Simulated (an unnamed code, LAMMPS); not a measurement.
# Zn in place of Ga at several sites of Ga2O3 with crystalline order left by the classical run (95 atoms), part 2 of 3

At which site of Ga2O3 with crystalline order left by the classical run (95 atoms) does Zn in place of Ga cost least, and what about the site decides it?

unnamed code; Kohn-Sham DFT, PBE, PAW (set soft_1), plane waves.

The cell: 38 Ga and 57 O. The quench rate of 50 K/ps is many orders above laboratory rates. The starting topology of bonds comes from the classical model. Only the Γ point is sampled, in a cell whose shortest periodic width is 11 Å.

So far. Step 2 (Single point at the start): The r.m.s. force at the start is 0.36 eV/Å. Step 3 (Relaxation): The relaxation converged after 15 steps, 6.36 eV below its start, with a largest force component of 0.028 eV/Å.

## (4) Single point at the relaxed geometry

The electronic structure is read at the final geometry, in a run of its own.

Input file input.yaml:

```yaml
crystal:
  lattice:
    - [10.64534, 0.0, 0.0]
    - [0.0, 10.64534, 0.0]
    - [0.0, 0.0, 10.64534]
  atoms:
    - { symbol: Ga, position: [0.88305, 0.09824, 0.41966] }
    - { symbol: Ga, position: [0.6672, 0.92822, 0.23853] }
    - { symbol: Ga, position: [0.30705, 0.6364, 0.89093] }
    - { symbol: Ga, position: [0.86206, 0.65271, 0.29852] }
    - { symbol: Ga, position: [0.04735, 0.68278, 0.03172] }
    - { symbol: Ga, position: [0.06384, 0.89124, 0.26438] }
    [... 83 atom lines left out ...]
    - { symbol: O, position: [0.94687, 0.48524, 0.65634] }
    - { symbol: O, position: [0.42477, 0.5364, 0.7989] }
    - { symbol: O, position: [0.97592, 0.66907, 0.87144] }
    - { symbol: O, position: [0.72563, 0.81807, 0.93319] }
    - { symbol: O, position: [0.70896, 0.87914, 0.65259] }
    - { symbol: O, position: [0.16202, 0.39176, 0.55731] }
kpoints:
  mp_grid: { grid: [1, 1, 1] }
hamiltonian:
  xc: pbe
  pseudopotentials: { kind: paw, paw: { folder: soft_1 } }
scf:
  occupations: { method: gaussian, width: 0.025 }
output:
  forces: true
  stress: true
  populations: intrinsic
  dos:
    method: { smearing: { sigma: 0.15 } }
    de: 0.1
    projected: { site_lists: { Ga: [Ga], O: [O] } }
  eigenvalues: true
  write_density: true
  write_potential: true
  volumetric_format: npy
  elf: true
```

Command:

```console
> dft run input.yaml --threads 4 --pin off --max-ram 8192MiB --backend cpu --events-out ev --progress --plain --runs-dir out
```

Numbers of over 12 decimals in the logs are rounded to 6 here.

What it wrote:

```text
[...]
Crystal: 95 atoms, lattice volume = 1206.365 Å³
Basis set: ecut = 420 eV, 23583 PW (Γ), exchange–correlation on 144×144×144 points (8 copies of the dense FFT grid, shifted against one another)
Bands: 513, of which v1, the nominal top of the filled ones, is band 418 counted from 1 (417 counted from 0)
Symmetry: 1 space group operations
[...]
k-points: 1
[...]
SCF iter   1: F=—  HF=-176143.361900 eV  |F-HF|=—  |Δ(HF+E_count)|=         —  Δρ=1.09e-1  dr2=7.34e1  ethr=3.10e-3  ⟨swp⟩=5.0  Hψ=1607  notcnv=0  defer=48
[...]
SCF iter  14: F=-176118.786334 eV  HF=-176118.786334 eV  |F-HF|=6.32e-9  |Δ(HF+E_count)|=   2.00e-7  Δρ=1.74e-6  dr2=3.49e-8  ethr=1.20e-11  ⟨swp⟩=15.0  Hψ=3907  notcnv=0
SCF 1 converged in 14 iterations: F = -176118.786334 eV  dr2 = 3.49e-8
[...]
SCF converged after 14 iterations
Free energy (F): -176118.786334 eV
[...]
Internal energy: -176118.786334 eV  (E = F + TS)
E sigma→0 (E₀):  -176118.786334 eV
Fermi energy:    6.657261 eV
[...]
--- Forces (eV/Å), atoms counted from 1 ---
  atom   1  Ga    -0.00649752     0.00022472    -0.00345500
  atom   2  Ga    -0.00892358     0.00878567    -0.02192577
  atom   3  Ga    -0.00295186    -0.00803905     0.00361524
  atom   4  Ga    -0.01276026    -0.00759983     0.01849633
  atom   5  Ga     0.01402834     0.00955632    -0.00570185
  atom   6  Ga     0.02785412     0.00674502    -0.00591602
  atom   7  Ga     0.00338084     0.00139576     0.00033855
  atom   8  Ga     0.00282378    -0.00467315     0.00046544
  atom   9  Ga    -0.01027218    -0.01367323    -0.00357075
  atom  10  Ga     0.00377671    -0.00409545    -0.00340194
  atom  11  Ga     0.00479750    -0.00963707     0.00249374
  atom  12  Ga    -0.01285470     0.00573774    -0.00070406
  atom  13  Ga    -0.00899279    -0.00205068     0.00249526
  atom  14  Ga    -0.01050124     0.01394104     0.01184331
[...]
atom  94  O      0.00267855    -0.01643839     0.00543974
  atom  95  O      0.00160719     0.01064834     0.00557812
  max |Σ_I F_I| component: 1.72e-5 eV/Å
--- Stress (GPa, compression-positive) ---
       -6.125471      -0.285074      -0.282601
       -0.285074      -0.387858      -0.386019
       -0.282601      -0.386019      -5.280277
  P = ⅓ Tr σ = -3.9312 GPa (-39.312 kbar)
--- Band table (eV) ---
[...]
--- intrinsic populations: 95 sites ---
  site symbol       q [e]
     0     Ga     11.9649
     1     Ga     11.9366
     2     Ga     11.9365
[...]
94      O      6.7038
  spilling = 0.000000 (of n_electrons = 836.000000)
```

Run time: 38 s. Hardware: 4 threads of Arm Neoverse V1, shared host; peak memory 1.9 GiB.

Read from the output:

```
free energy                                      : -176118.7863 eV
free energy per atom                             : -1853.8820 eV/atom
SCF cycles                                       : 14
pressure                                         : -3.931 GPa
r.m.s. force component                           : 0.00888 eV/Å
longest force                                    : 0.03704 eV/Å
Fermi energy                                     : 6.657 eV
gap (highest filled to lowest empty level) : 1.155 eV
```

## (5) Zn on a site of Ga, site Ga23

The site has 4 bonded neighbours (O4) at 1.90 Å on average, by cutoffs that count no bonds between two metal atoms or like ions. The change is made in the relaxed cell and the atoms are relaxed again, with spin allowed.

Input file input.yaml:

```yaml
crystal:
  lattice:
    - [10.64534, 0.0, 0.0]
    - [0.0, 10.64534, 0.0]
    - [0.0, 0.0, 10.64534]
  atoms:
    [... atom lines 1 to 19 left out ...]
    - { symbol: Ga, position: [0.82956, 0.85282, 0.51225] }
    - { symbol: Ga, position: [0.32068, 0.29222, 0.98474] }
    - { symbol: Ga, position: [0.32772, 0.55111, 0.16942] }
    - { symbol: Zn, position: [0.81426, 0.48702, 0.06979], spin: 0.6 }
    - { symbol: Ga, position: [0.34389, 0.34581, 0.40292] }
    - { symbol: Ga, position: [0.16462, 0.07225, 0.44472] }
    - { symbol: Ga, position: [0.85045, 0.36827, 0.36361] }
    [... atom lines 27 to 95 left out ...]
magnetization:
  spin_polarized: true
kpoints:
  mp_grid: { grid: [1, 1, 1] }
hamiltonian:
  xc: pbe
  pseudopotentials: { kind: paw, paw: { folder: soft_1 } }
scf:
  occupations: { method: fermi_dirac, width: 0.025 }
  lower_state_search: "off"
output:
  forces: true
  eigenvalues: true
relax:
  f_tol: 0.05
  max_steps: 90
```

What it wrote:

```text
[...]
Crystal: 95 atoms, lattice volume = 1206.365 Å³
Basis set: ecut = 420 eV, 23583 PW (Γ), exchange–correlation on 144×144×144 points (8 copies of the dense FFT grid, shifted against one another)
Bands: 514, of which v1, the nominal top of the filled ones, is band 418 counted from 1 (417 counted from 0)
Symmetry: 1 space group operations
[...]
k-points: 1
[...]
Starting moments: Σ|m| = 3 μB on 5 of 95 sites
[...]
SCF iter   1: F=—  HF=-175675.882254 eV  |F-HF|=—  |Δ(HF+E_count)|=         —  Δρ=5.77e-2 (↑5.39e-2 ↓5.77e-2)  dr2=7.53e1  dr2_m=1.61e0  M=0.336 μB ∫|m|=0.858 μB  β_m=0.30  ethr=3.10e-3  ⟨swp⟩=5.5  Hψ=3452  notcnv=0  defer=38
[...]
spin=Collinear: Resta preconditioning applied to the charge; magnetization (m = ρ↑ − ρ↓) channel mixes plain (no charge-response kernel on spin).
SCF iter   2: F=—  HF=-175662.245930 eV  |F-HF|=—  |Δ(HF+E_count)|=    1.36e1  Δρ=3.63e-2 (↑3.59e-2 ↓3.63e-2)  dr2=3.15e1  dr2_m=4.42e-1  M=0.995 μB ∫|m|=1.263 μB  β_m=0.30  ethr=3.10e-3  ⟨swp⟩=3.0  Hψ=1986  notcnv=0  defer=180
[...]
SCF iter   7: F=—  HF=-175651.730555 eV  |F-HF|=—  |Δ(HF+E_count)|=   5.39e-2  Δρ=3.06e-3 (↑2.73e-3 ↓3.06e-3)  dr2=2.75e-1  dr2_m=2.15e-2  M=0.949 μB ∫|m|=1.088 μB  β_m=0.30  ethr=8.36e-5  ⟨swp⟩=2.0  Hψ=1394  notcnv=0  defer=180
[...]
spin-set hold released at iteration 7 (site moments contracting): the magnetisation degrees of freedom join the quasi-Newton model from the next iteration; the mixer history was flushed
SCF iter   8: F=—  HF=-175651.785810 eV  |F-HF|=—  |Δ(HF+E_count)|=   5.53e-2  Δρ=6.35e-3 (↑1.99e-3 ↓6.35e-3)  dr2=6.99e-1  dr2_m=1.20e-1  M=0.952 μB ∫|m|=1.095 μB  β_m=0.30  ethr=3.30e-5  ⟨swp⟩=2.0  Hψ=1587  notcnv=0  defer=180
[...]
SCF iter  21: F=-175651.864615 eV  HF=-175651.864616 eV  |F-HF|=1.71e-6  |Δ(HF+E_count)|=   1.28e-6  Δρ=1.13e-5 (↑3.97e-6 ↓1.13e-5)  dr2=2.86e-6  dr2_m=2.64e-7  M=0.977 μB ∫|m|=1.085 μB  ethr=1.22e-9  ⟨swp⟩=2.0  Hψ=2782  notcnv=0
SCF 1 converged in 21 iterations: F = -175651.864615 eV  dr2 = 2.86e-6
[...]
relax step   1: F+E_penalty+E_count = -175651.86461475 eV  Δ(F+E_penalty+E_count) = +0.000e0 eV  max|allowed force component| = 1.247e0 eV/Å  Δτ_max = 0.0000 Å  (21 SCF iters, dr2 threshold 6.25e-5 eV, accepted)
[... from here on, the SCF cycles and remarks between the steps are left out ...]
relax step   2: F+E_penalty+E_count = -175652.08601820 eV  Δ(F+E_penalty+E_count) = -2.214e-1 eV  max|allowed force component| = 7.311e-1 eV/Å  Δτ_max = 0.0546 Å  (13 SCF iters, dr2 threshold 9.72e-5 eV, accepted)
relax step   3: F+E_penalty+E_count = -175652.25965595 eV  Δ(F+E_penalty+E_count) = -1.736e-1 eV  max|allowed force component| = 2.123e-1 eV/Å  Δτ_max = 0.0794 Å  (20 SCF iters, dr2 threshold 3.34e-5 eV, accepted)
relax step   4: F+E_penalty+E_count = -175652.28257187 eV  Δ(F+E_penalty+E_count) = -2.292e-2 eV  max|allowed force component| = 1.165e-1 eV/Å  Δτ_max = 0.0377 Å  (22 SCF iters, dr2 threshold 3.80e-6 eV, accepted)
relax step   5: F+E_penalty+E_count = -175652.23288684 eV  Δ(F+E_penalty+E_count) = +4.969e-2 eV  max|allowed force component| = 4.073e-1 eV/Å  Δτ_max = 0.1364 Å  (20 SCF iters, rejected (line search))
relax step   6: F+E_penalty+E_count = -175652.30169473 eV  Δ(F+E_penalty+E_count) = -1.912e-2 eV  max|allowed force component| = 5.672e-2 eV/Å  Δτ_max = 0.0666 Å  (19 SCF iters, accepted)
relax step   7: F+E_penalty+E_count = -175652.30422329 eV  Δ(F+E_penalty+E_count) = -2.529e-3 eV  max|allowed force component| = 5.638e-2 eV/Å  Δτ_max = 0.0194 Å  (17 SCF iters, accepted)
relax step   8: F+E_penalty+E_count = -175652.30629586 eV  Δ(F+E_penalty+E_count) = -2.073e-3 eV  max|allowed force component| = 3.254e-2 eV/Å  Δτ_max = 0.0191 Å  (16 SCF iters, accepted)
SCF converged after 16 iterations
Magnetization: 0.9890 μB (417.9945 up, 417.0055 down)
Absolute magnetization: 1.1052 μB (∫|ρ↑−ρ↓|, with the PAW one-centre terms)
[...]
Per-site moments (μB) at R_I (Å): [(-7.837532428079732e-5, 0.782837), (-7.961692406594199e-6, 0.771708), (-6.130213706515459e-6, 0.790188), (8.206627709927606e-5, 0.763632), (4.568437744486425e-5, 0.757814), [...]
Free energy (F): -175652.306296 eV
[...]
Internal energy: -175652.276747 eV  (E = F + TS)
E sigma→0 (E₀):  -175652.291522 eV
Entropy (-TS):   -0.029549 eV (-0.311 meV/atom)
Fermi energy:    5.893478 eV
[...]
--- Forces (eV/Å), atoms counted from 1 ---
  atom   1  Ga     0.00750010     0.01069417    -0.00791564
  atom   2  Ga     0.00397440     0.00248958     0.00395738
  atom   3  Ga    -0.00523918     0.00328008    -0.00361711
  atom   4  Ga     0.00530798     0.00669971     0.01255417
  atom   5  Ga    -0.00791349    -0.00653866     0.01106451
  atom   6  Ga    -0.00257669    -0.00128782    -0.00278520
  atom   7  Ga     0.00798206    -0.00483671     0.00979810
  atom   8  Ga    -0.01992857    -0.00384229    -0.01201732
  atom   9  Ga     0.00273073    -0.00047503     0.00294490
  atom  10  Ga     0.00249310    -0.00531602    -0.00454226
  atom  11  Ga     0.00231191    -0.00868854    -0.00919862
  atom  12  Ga    -0.00056565     0.00385099     0.00508800
  atom  13  Ga    -0.00454264     0.00991543    -0.01368299
  atom  14  Ga     0.00788682     0.01993743    -0.00154073
[...]
atom  94  O     -0.00295083     0.00556794    -0.01132067
  atom  95  O      0.00167069     0.00705140     0.00709503
  max |Σ_I F_I| component: 3.86e-6 eV/Å
--- Band table (eV) ---
[...]
--- Relaxed structure (8 steps of the walk, 7 accepted, 0 SCFs on fresh bases) ---
  F+E_penalty+E_count = -175652.30629586 eV   max|allowed force component| = 3.254e-2 eV/Å
  atoms:
    - { symbol: Ga, position: [0.882258, 0.095567, 0.418556] }
    - { symbol: Ga, position: [0.666944, 0.927529, 0.236926] }
    - { symbol: Ga, position: [0.306009, 0.637417, 0.892004] }
    - { symbol: Ga, position: [0.861969, 0.651231, 0.297947] }
[...]
- { symbol: O, position: [0.162034, 0.394281, 0.555452] }
```

Run time: 10 min. Hardware: 4 threads; peak memory 3.2 GiB.

The relaxation converged after 8 steps, 0.442 eV below its start, with a largest force component of 0.033 eV/Å.

The surroundings of the Zn atom, after relaxation, nearest first, numbered as they follow in the input and with coordinates relative to it.

```csv
atom,x,y,z,distance (Å),bonds,moment (μB)
Zn23,0.00,0.00,0.00,0.00,4,0.01
O60,1.28,-0.75,-1.21,1.91,3,0.04
O81,1.08,1.51,0.73,1.99,3,0.02
O53,-1.70,0.73,-0.80,2.02,3,0.00
O63,-0.80,-0.22,1.89,2.07,4,0.00
O46,-1.53,-2.11,0.09,2.61,3,0.00
O50,1.38,-2.00,1.47,2.84,3,0.01
Ga15,-2.59,-0.85,1.33,3.04,5,0.00
Ga4,0.47,1.76,2.45,3.06,6,0.00
Ga5,2.43,2.10,-0.37,3.23,4,0.00
```

The column of bonds counts only the pairs O-Ga within 2.50 Å, O-Zn within 2.38 Å; other neighbours, such as metal atoms beside each other in a compound, aren't counted, and periodic images can show an atom twice.

The largest move is 0.18 Å, by O60.

## (6) Zn on a site of Ga, site Ga4

The site has 6 bonded neighbours (O6) at 2.09 Å on average. 

Input and log are left out; they have the form of those shown for this kind of step.

Run time: 6.9 min. Hardware: 4 threads of Arm Neoverse V1, shared host; peak memory 3.2 GiB.

The relaxation converged after 7 steps, 0.398 eV below its start, with a largest force component of 0.039 eV/Å.

[end of part 2 of 3]

[Logs are printed without paths, hosts, clocks, repeated set-up lines and the standing remarks that a program may print on its own settings, such as how far it seeks lower states.]

[Hosts, paths, dates, database ids (printed as entryN), source tags and the programs' standing remarks are cut or masked in the printed files.]
